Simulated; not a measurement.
# Band gap of Ge2MoN4 (MoSi2N4-type monolayer) from density functionals to GW, part 2 of 2

Aim: the gap of Ge2MoN4 (MoSi2N4-type monolayer) at several levels of theory on one structure, with the time that each takes.

Density functionals, hybrids and G0W0, plane waves, PAW. Known limits of the many-body steps: not at the basis limit; coarse mesh for a sheet; no spin-orbit coupling.

So far. Step 4 (HSE06 on the 6×6×1 mesh): The gap stands +0.38 eV against LDA. Step 5 (PBE0 on the 6×6×1 mesh): The gap stands +1.04 eV against LDA.

In doubt: masses and optical values from hybrid runs of this build are listed as unsure (step 7), which bears on the screening that GW takes from such a start.

## 6. G0W0@LDA, 6×6×1 mesh, 343 empty bands, screening to 65 eV, PAW set soft_1 files

Now the one-shot GW correction: screening in the RPA, then the self-energy of the levels asked for. This step takes PAW set soft_1 files.

This step: G0W0 on LDA, plane waves, PAW; PAW set soft_1.

input.yaml

```yaml
crystal:
  lattice:
    - [2.9743497379, 0.0, 0.0]
    - [-1.4871748689, 2.5758624327, 0.0]
    - [0.0, 0.0, 37.7]
  atoms:
    - { symbol: Mo, position: [0.0, 0.0, 0.5] }
    - { symbol: "N", position: [0.3333333333, 0.6666666667, 0.5317146755] }
    - { symbol: "N", position: [0.3333333333, 0.6666666667, 0.4682853245] }
    - { symbol: Ge, position: [0.3333333333, 0.6666666667, 0.5806690192] }
    - { symbol: Ge, position: [0.3333333333, 0.6666666667, 0.4193309808] }
    - { symbol: "N", position: [0.6666666667, 0.3333333333, 0.5964224723] }
    - { symbol: "N", position: [0.6666666667, 0.3333333333, 0.4035775277] }
  periodic: [true, true, false]
kpoints:
  mp_grid: { grid: [6, 6, 1] }
hamiltonian:
  xc: lda
  pseudopotentials: { kind: paw, paw: { folder: soft_1 }, xc_functional: pbe }
scf:
  occupations: { method: fixed }
  convergence: { dr2_threshold: 1.0e-10 }
gw:
  n_empty_bands: 343
  ecut_chi: 65.0
  qp_bands: [v2, c2]
  qp_kpoints: band_edges
  screening: { model: contour_deformation }
```

Launch:

```
$ dft run input.yaml --threads 4 --pin off --max-ram 17510MiB --backend cpu --events-out ev --progress --plain --runs-dir out
```

Numbers of over 12 decimals in the logs are rounded to 6 here.

Output:

```text
[...]
Crystal: 7 atoms, lattice volume = 288.839 Å³
Basis set: ecut = 420 eV, 5513 PW (Γ)
Bands: 38, of which v1, the nominal top of the filled ones, is band 31 counted from 1 (30 counted from 0)
Symmetry: 12 space group operations
[...]
k-points: 7 of 36 (time reversal used)
[...]
1    33     -3.1949   -13.8599    -4.6566   -19.7115  0.7524    -1.9421    -1.9999  root
[...]
6    30     -8.1527   -21.3876     3.6389   -17.4428  0.7316    -8.4600    -8.4586  root
     6    31     -6.4291   -20.6598     0.8650   -20.2328  0.7449    -5.9944    -5.9912  root
     6    32     -4.6961   -17.0088    -3.1973   -21.3226  0.7395    -3.5444    -3.5797  root
     6    33     -2.3247   -15.6733    -5.0862   -21.9760  0.7262    -1.0280    -1.1083  root
[key lines of the parts left out:]
SCF converged after 14 iterations
Free energy (F): -14772.405742 eV
Fermi energy:    -5.717444 eV
```

It took 5.8 min on 4 threads of Arm Neoverse N1, shared host; peak memory 3.1 GiB; 22 min of CPU time.

This step gave:

```
bands summed                                 : 374
plane waves in the screening matrix          : 283
G0W0 gap on the mesh                         : 1.700 eV
k of the valence top                         : 0, 0, 0
k of the conduction bottom                   : 0.3333, 0.3333, 0
starting gap on the mesh                     : 1.021 eV
least direct G0W0 gap on the computed points : 2.412 eV
```

The gap on the mesh goes from 1.02 eV to 1.70 eV, a correction of +0.68 eV. Between the two edge states, bare exchange in place of the xc potential would open the gap by 4.60 eV, and correlation takes back 3.92 eV.

## 7. G0W0@HSE06, 6×6×1 mesh, 159 empty bands, screening to 39 eV, PAW set soft_1 files

The same correction from a different start measures what one shot leaves open. Bands and cutoff are not those of the step before, so part of the change comes from them.

This step: G0W0 on HSE06, plane waves, PAW; PAW set soft_1.

input.yaml, as its differences from that of step 6:

```diff
@@ -17,10 +17,9 @@
 hamiltonian:
-  xc: lda
-  pseudopotentials: { kind: paw, paw: { folder: soft_1 }, xc_functional: pbe }
+  xc: hse06
+  pseudopotentials: { kind: paw, paw: { folder: soft_1 } }
 scf:
   occupations: { method: fixed }
-  convergence: { dr2_threshold: 1.0e-10 }
 gw:
-  n_empty_bands: 343
-  ecut_chi: 65.0
+  n_empty_bands: 159
+  ecut_chi: 39.0
   qp_bands: [v2, c2]
```

Output:

```text
[...]
Crystal: 7 atoms, lattice volume = 288.839 Å³
Basis set: ecut = 420 eV, 5513 PW (Γ)
Bands: 38, of which v1, the nominal top of the filled ones, is band 31 counted from 1 (30 counted from 0)
Symmetry: 12 space group operations
[...]
k-points: 7 of 36 (time reversal used)
[...]
1    32     -2.7946   -13.6176    -3.4556   -18.0715  0.7868    -1.7700    -1.7963  root
     1    33     -2.3616   -13.4893    -4.1252   -18.5655  0.7834    -1.3867    -1.4105  root
[...]
6    30     -8.8652   -21.4568     3.5655   -18.2123  0.7743    -8.5454    -8.5442  root
     6    31     -6.5363   -20.3489     1.0164   -20.0230  0.7785    -5.8518    -5.8459  root
     6    32     -4.4245   -17.1426    -2.5119   -20.8450  0.7729    -3.1941    -3.2340  root
     6    33     -1.4730   -15.5497    -4.4323   -20.9828  0.7542    -0.4389    -0.4722  root
[key lines of the parts left out:]
Free energy (F): -15086.811326 eV
Fermi energy:    -5.814575 eV
```

The job ended after 6 min (4 threads; peak memory 6 GiB; 21 min of CPU time).

This step gave:

```
bands summed                                 : 190
plane waves in the screening matrix          : 189
G0W0 gap on the mesh                         : 1.884 eV
k of the valence top                         : 0, 0, 0
k of the conduction bottom                   : 0.3333, 0.3333, 0
starting gap on the mesh                     : 1.390 eV
least direct G0W0 gap on the computed points : 2.612 eV
```

Against the run with 6×6×1 mesh, 343 empty bands, screening to 65 eV, PAW set soft_1 files on LDA, the gap moves by +0.18 eV, while the start moved by +0.37 eV.

## 8. The ladder

Times are wall times on 4 threads of Arm Neoverse N1, shared host, good to a factor of about two. G0W0 rows are gaps on the mesh, lowered by the amount that the mesh misses the start's edges, a rough step that assumes the same correction there, and left as they are where G0W0 moved an edge. Each GW time includes its own self-consistent start, and the row with a band path holds that path's cost.

| level | mesh | empty bands, cutoff | gap (eV) | least direct gap (eV) | time |
| --- | --- | --- | --- | --- | --- |
| LDA | 9×9×1 | - | 1.01 | 1.74 | 19 s |
| LDA+SOC | 9×9×1 | - | 1.01 | 1.66 | 2.1 min |
| HSE06 | 6×6×1 | - | 1.39 | 2.11 | 2.4 min |
| PBE0 | 6×6×1 | - | 2.05 | 2.76 | 2.4 min |
| G0W0@LDA | 6×6×1 | 343, 65 eV | 1.69 | - | 5.8 min |
| G0W0@HSE06 | 6×6×1 | 159, 39 eV | 1.88 | - | 6 min |

## 9. Summary of results

| Quantity | Value |
| --- | --- |
| LDA | 1.01 eV |
| LDA+SOC | 1.01 eV |
| HSE06 | 1.39 eV |
| PBE0 | 2.05 eV |
| G0W0@LDA | 1.69 eV (374 bands) |
| G0W0@HSE06 | 1.88 eV (190 bands) |
| how G0W0 is read | gap on the mesh, lowered by the amount that the mesh misses the start's edges, a rough step that assumes the same correction there |
| known limits | not at the basis limit; coarse mesh for a sheet; no spin-orbit coupling |

In words: No functional comes within 0.25 eV of G0W0@LDA. Of the functionals, HSE06 lies nearest G0W0@LDA (−0.30 eV), at 0.42 times its time. The G0W0 values span 0.20 eV over their starting points, which themselves span 0.38 eV; the highest and lowest are at different counts of bands, so the spread is not like for like. PBE0 lies 0.66 eV above HSE06, from the long-range exchange that HSE06 screens away. Spin-orbit coupling changes the LDA gap by −0.002 eV; only rows marked SOC hold it. The G0W0 rows differ in bands and cutoff, so their differences hold a basis part of either sign. Bands and cutoff are finite, so the gap is not at the basis limit. The miss can reach some tenths of an eV and take either sign; the mesh is an error of its own. Mesh or cutoff lie under what a gap needs, so these runs test behaviour and cost; their gaps are not to be quoted. The mesh in the plane is coarse for a sheet; gap and any exciton binding can still move on denser ones.

[Paths, hosts, dates, memory and timing lines, banners, echoed tables and standing remarks are left out of the program output.]

[Logs are printed without paths, hosts, clocks, repeated set-up lines and the standing remarks that a program may print on its own settings, such as how far it seeks lower states.]

[Runs of the session that timed out or met a known fault of the program may be left out.]

[Cells called generated may have been cut or substituted from an entry of the Crystallography Open Database or the Materials Project.]

[Hosts, paths, dates, database ids (printed as entryN), source tags and the programs' standing remarks are cut or masked in the printed files.]
